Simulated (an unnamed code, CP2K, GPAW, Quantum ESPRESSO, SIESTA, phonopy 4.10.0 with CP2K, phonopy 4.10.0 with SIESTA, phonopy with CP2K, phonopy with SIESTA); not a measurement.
# Sc2C (P-3m1): zone-centre modes from displaced atoms, part 2 of 2

Is this structure of Sc2C (P-3m1) stable at the zone centre, and do the programs agree?

unnamed code; DFT LDA, scalar-relativistic, plane waves, PAW (first level; the others are named where they enter).

So far, highest optical zone-centre mode (no LO-TO term) (cm⁻¹): step 6 (reference phonons by linear response, LDA) 507; step 12 (from forces to phonons, SIESTA LDA DZP) 513.

## 13. The two compared: unnamed-code LDA and SIESTA LDA DZP

Modes are matched by rank at each shared wavevector, so modes of unlike symmetry can be paired where their order differs.

Numbers from this step:

```
root-mean-square difference : 5.01 cm⁻¹
largest difference          : 7.25 cm⁻¹
```

Mode numbers are those of the first run; the acoustic modes at Γ are left out. Frequencies side by side, by row:

| q (reciprocal lattice) | mode | unnamed-code LDA (cm⁻¹) | SIESTA LDA DZP (cm⁻¹) |
| --- | --- | --- | --- |
| 0 0 0 | 4 | 220.9 | 222.3 |
| 0 0 0 | 5 | 220.9 | 222.3 |
| 0 0 0 | 6 | 303.2 | 307.8 |
| 0 0 0 | 7 | 355.9 | 363.1 |
| 0 0 0 | 8 | 507.2 | 513.2 |
| 0 0 0 | 9 | 507.2 | 513.2 |

The largest difference on the solved modes is 7.2 cm⁻¹, 1.4 % of the first level's highest frequency, between 356 and 363 cm⁻¹ as paired by rank.

## 14. Atoms to rest in the given cell, CP2K GFN1-xTB

The cell is kept, and the atoms are brought to rest at this level, so that the force constants belong to its own geometry. Extended tight binding keeps a minimal basis and fitted matrix elements, to save cost against DFT; its parameters were fitted to molecules.

This step: GFN1-xTB tight binding, periodic (CP2K 2026.2).

File relax.py:

```python
import os
import numpy as np
from ase.io import read, write
from ase.calculators.cp2k import CP2K
from ase.constraints import FixSymmetry
from ase.optimize import BFGS

INP = '''&FORCE_EVAL
 &DFT
  &QS
   METHOD xTB
   EPS_DEFAULT 1E-12
   &XTB
    GFN_TYPE 1
    DO_EWALD T
    CHECK_ATOMIC_CHARGES F
   &END
  &END
  &POISSON
   &EWALD
    EWALD_TYPE SPME
    ALPHA 1.0
    GMAX 75
   &END
  &END
  &KPOINTS
   SCHEME MONKHORST-PACK 12 12 1
   GAMMA_CENTERED T
  &END
  &SCF
   EPS_SCF 1E-6
   SCF_GUESS ATOMIC
   ADDED_MOS 8
   &DIAGONALIZATION
   &END
   &MIXING
    METHOD BROYDEN_MIXING
    ALPHA 0.2
    NBUFFER 10
   &END
   &SMEAR
    METHOD FERMI_DIRAC
    ELECTRONIC_TEMPERATURE 1160
   &END
  &END
 &END
&END'''

def calculator(label):
    return CP2K(command='mpirun -n 2 cp2k.psmp -s', label=label, xc=None, basis_set=None, basis_set_file=None, potential_file=None,
                pseudo_potential=None, cutoff=None, max_scf=200, poisson_solver=None, stress_tensor=False, print_level='MEDIUM', inp=INP)

atoms = read('POSCAR')
atoms.set_constraint(FixSymmetry(atoms, symprec=1e-3))
atoms.calc = calculator('relax')
opt = BFGS(atoms, trajectory='relax.traj')
if not opt.run(fmax=0.002, steps=80):
    raise RuntimeError('relaxation not converged')
print('cell', atoms.cell.cellpar().round(4), 'volume per atom', round(atoms.get_volume() / len(atoms), 4))
```

File POSCAR:

```
C  Sc
 1.0000000000000000
     3.2380292147630518    0.0000000000000000    0.0000000000000000
    -1.6190146073815259    2.8042155581809802    0.0000000000000000
     0.0000000000000000    0.0000000000000000   28.6000000000000014
 C   Sc 
   1   2
Direct
  0.0000000000000000 -0.0000000000000000  0.3496503496666666
  0.3333333333333334  0.6666666666666667  0.3916199276239005
  0.6666666666666665  0.3333333333333334  0.3076807717094327
```

Launch:

```console
> python relax.py
```

Relaxation path:

| step | energy less that of the first step (eV) | largest force (eV/Å) |
| --- | --- | --- |
| 1 | 0.0000 | 1.5260 |
| 2 | -0.0634 | 1.3828 |
| 3 | -0.4107 | 0.4502 |
| 4 | -0.4690 | 0.1682 |
| 5 | -0.4807 | 0.0397 |
| 6 | -0.4815 | 0.0057 |
| 7 | -0.4818 | 0.0002 |

The atoms that moved most (Å):

| atom | dx | dy | dz | length |
| --- | --- | --- | --- | --- |
| Sc2 | 0.000 | 0.000 | 0.397 | 0.397 |
| Sc3 | 0.000 | 0.000 | -0.397 | 0.397 |

Final coordinates:

```cif
data_structure
_symmetry_space_group_name_H-M 'P 1'
_symmetry_Int_Tables_number 1
_cell_length_a 3.2380
_cell_length_b 3.2380
_cell_length_c 28.6000
_cell_angle_alpha 90.000
_cell_angle_beta 90.000
_cell_angle_gamma 120.000
_cell_volume 259.69
loop_
_atom_site_label
_atom_site_type_symbol
_atom_site_fract_x
_atom_site_fract_y
_atom_site_fract_z
_atom_site_occupancy
C1 C 0.00000 0.00000 0.34965 1
Sc2 Sc 0.33333 0.66667 0.40549 1
Sc3 Sc 0.66667 0.33333 0.29381 1
```

The free energy falls by 160.6 meV an atom, and the optimiser's largest gradient ends at 2.3e-4 eV/Å.

## 15. Displaced cells, CP2K GFN1-xTB

File forces.py:

```python
import os
import numpy as np
from ase.io import read, write
from ase.calculators.cp2k import CP2K
from glob import glob

INP = '''&FORCE_EVAL
 &DFT
  &QS
   METHOD xTB
   EPS_DEFAULT 1E-12
   &XTB
    GFN_TYPE 1
    DO_EWALD T
    CHECK_ATOMIC_CHARGES F
   &END
  &END
  &POISSON
   &EWALD
    EWALD_TYPE SPME
    ALPHA 1.0
    GMAX 75
   &END
  &END
  &KPOINTS
   SCHEME MONKHORST-PACK 12 12 1
   GAMMA_CENTERED T
  &END
  &SCF
   EPS_SCF 1E-6
   SCF_GUESS ATOMIC
   ADDED_MOS 8
   &DIAGONALIZATION
   &END
   &MIXING
    METHOD BROYDEN_MIXING
    ALPHA 0.2
    NBUFFER 10
   &END
   &SMEAR
    METHOD FERMI_DIRAC
    ELECTRONIC_TEMPERATURE 1160
   &END
  &END
 &END
&END'''

def calculator(label):
    return CP2K(command='mpirun -n 2 cp2k.psmp -s', label=label, xc=None, basis_set=None, basis_set_file=None, potential_file=None,
                pseudo_potential=None, cutoff=None, max_scf=200, poisson_solver=None, stress_tensor=False, print_level='MEDIUM', inp=INP)

forces = []
for name in sorted(glob('POSCAR-*')):
    atoms = read(name, format='vasp')
    atoms.calc = calculator(name.replace('POSCAR', 'disp'))
    forces.append(atoms.get_forces())
    print(name, 'energy', round(atoms.get_potential_energy(), 6), 'eV  largest force', round(float(abs(forces[-1]).max()), 5), 'eV/A', flush=True)
    atoms.calc.close()
np.save('forces.npy', np.array(forces))
```

File POSCAR:

```
C  Sc
 1.0000000000000000
     3.2380292315257480    0.0000000000000000    0.0000000000000000
    -1.6190146157628740    2.8042155726979012    0.0000000000000000
     0.0000000000000000    0.0000000000000000   28.5999999999999979
 C   Sc 
   1   2
Direct
  0.0000000000000000  0.0000000000000000  0.3496503000000001
  0.3333333333333334  0.6666666666666667  0.4054905500000001
  0.6666666666666666  0.3333333333333334  0.2938100500000001
```

File displace.py:

```python
import phonopy
from phonopy.interface.calculator import read_crystal_structure, write_supercells_with_displacements

cell, info = read_crystal_structure('POSCAR', interface_mode='vasp')
ph = phonopy.Phonopy(cell, supercell_matrix=[1, 1, 1], primitive_matrix='P')
ph.generate_displacements(distance=0.03)
write_supercells_with_displacements('vasp', ph.supercell, ph.supercells_with_displacements)
ph.save('phonopy_disp.yaml')
print(len(ph.supercells_with_displacements), 'displaced supercells of', len(ph.supercell), 'atoms')
```

Launch:

```console
> python displace.py
> python forces.py
```

The largest force components lie between 0.042 and 0.064 eV/Å.

## 16. From forces to phonons, CP2K GFN1-xTB

File phonons.py:

```python
import numpy as np
import phonopy

ph = phonopy.load('phonopy_disp.yaml', produce_fc=False, is_nac=False)
f = np.load('forces.npy')
ph.forces = f - f.mean(axis=1, keepdims=True)
ph.produce_force_constants()
ph.symmetrize_force_constants()
ph.run_qpoints([[0, 0, 0]])
print('THz', np.round(ph.qpoints.frequencies[0], 3))
ph.set_irreps([0, 0, 0], degeneracy_tolerance=0.05)
ph.show_irreps()
```

Launch:

```console
> python phonons.py
```

Worked out from the results:

```
highest optical zone-centre mode (no LO-TO term) : 111.1 cm⁻¹
lowest optical zone-centre mode                  : -234.8 cm⁻¹
```

No LO-TO term; unit eigenvectors of the mass-weighted matrix. Modes at Γ, with each element's share of the kinetic energy (negative means imaginary):

| mode | frequency (cm⁻¹) | C % | Sc % |
| --- | --- | --- | --- |
| 1 | -234.8 | 88 | 12 |
| 2 | 0.0 | 12 | 88 |
| 3 | 0.0 | 12 | 88 |
| 4 | 0.0 | 12 | 88 |
| 5 | 42.5 | 0 | 100 |
| 6 | 42.5 | 0 | 100 |
| 7 | 104.9 | 0 | 100 |
| 8 | 111.1 | 88 | 12 |
| 9 | 111.1 | 88 | 12 |

Displacements in mode 1 (-234.8 cm⁻¹), the largest set to 1:
```
C1   0.00  0.00  1.00
Sc2  0.00  0.00 -0.13
Sc3  0.00  0.00 -0.13
```

Displacements in mode 8 (111.1 cm⁻¹), the largest set to 1:
```
C1   0.00  1.00  0.00
Sc2  0.00 -0.13  0.00
Sc3  0.00 -0.13  0.00
```

The highest optical mode goes from 507 cm⁻¹ in the first level to 111 cm⁻¹ in the same cell, which was relaxed with LDA and not with GFN1-xTB. An imaginary mode of 235i cm⁻¹ appears.

## 17. The two compared: unnamed-code LDA and CP2K GFN1-xTB

Modes are paired by rank here, not by symmetry.

Worked out from the results:

```
root-mean-square difference : 337.7 cm⁻¹
largest difference          : 455.8 cm⁻¹
```

Mode numbers are those of the first run; the acoustic modes at Γ are left out. Frequencies side by side, by row:

| q (reciprocal lattice) | mode | unnamed-code LDA (cm⁻¹) | CP2K GFN1-xTB (cm⁻¹) |
| --- | --- | --- | --- |
| 0 0 0 | 4 | 220.9 | -234.8 |
| 0 0 0 | 5 | 220.9 | 42.53 |
| 0 0 0 | 6 | 303.2 | 42.53 |
| 0 0 0 | 7 | 355.9 | 104.8 |
| 0 0 0 | 8 | 507.2 | 111.1 |
| 0 0 0 | 9 | 507.2 | 111.1 |

The largest difference on the solved modes is 455.8 cm⁻¹, 90 % of the first level's highest frequency, between 221 and 235i cm⁻¹ as paired by rank.

## 18. The ladder

Results are set side by side.

Optical modes at the zone centre, no LO-TO term. Levels:

| level | volume (Å³/atom) | highest (cm⁻¹) | median (cm⁻¹) | lowest optical (cm⁻¹) | imaginary modes | CPU time (s) |
| --- | --- | --- | --- | --- | --- | --- |
| unnamed-code LDA | 86.56 | 507.2 | 329.6 | 220.9 | 0 | 155.2 |
| SIESTA LDA DZP | 86.56 | 513.2 | 335.5 | 222.3 | 0 | – |
| CP2K GFN1-xTB | 86.56 | 111.1 | 73.7 | -234.8 | 1 | – |

The highest mode spans 111.1 to 513.2 cm⁻¹ over the rows.

## 19. Results

```
space group after relaxation                                   : P-3m1
area per atom                                                  : 3.03 Å²
highest and lowest optical mode, unnamed-code LDA                    : 507 and 221 cm⁻¹
highest and lowest optical mode, SIESTA LDA DZP                : 513 and 222 cm⁻¹
highest and lowest optical mode, CP2K GFN1-xTB                 : 111 and -235 cm⁻¹
highest optical zone-centre mode (no LO-TO term) (first level) : 507.2 cm⁻¹
```

With unnamed-code LDA the optical modes of Sc2C at the zone centre run from 221 to 507 cm⁻¹, so it is stable at Γ. In the first level's cell, SIESTA LDA DZP misses unnamed-code LDA by 0.99 %, and CP2K GFN1-xTB, the farthest, misses it by 67 % of its highest frequency (root mean square). SIESTA LDA DZP and CP2K GFN1-xTB stand 67 % apart by the same measure. Imaginary modes count as negative numbers here; near zero a small change of the force constants moves a frequency far, so these shares overstate differences in soft modes and another measure could rank the levels otherwise. Where modes are paired by rank, a crossing of modes can hide larger changes than these shares show. No phonons were obtained from Quantum ESPRESSO LDA and GPAW LDA dzp. Only CP2K GFN1-xTB has imaginary modes at the zone centre. Fitted and semiempirical models are trusted only near the systems that they were fitted to. These are harmonic frequencies at zero temperature: anharmonic shifts and linewidths and thermal expansion are left out. The sheet is repeated along c with vacuum between and no cut of the Coulomb interaction. In a metal the frequencies hang on the k mesh and the smearing, most of all near Kohn anomalies. The sheet was typed on a prototype. The electrons are smeared by 0.0999611 and 0.1 eV in the forces, which acts like an electron temperature; in a metal or semimetal, modes can move by several per cent with it and with the k mesh.

[Host names and launcher messages were left out of these logs when they were recorded.]

[Logs are printed without paths, hosts, clocks, repeated set-up lines and the standing remarks that a program may print on its own settings, such as how far it seeks lower states.]

[Hosts, paths, dates, database ids (printed as entryN), source tags and the programs' standing remarks are cut or masked in the printed files.]

[This study's Quantum ESPRESSO runs used version 7.5.]
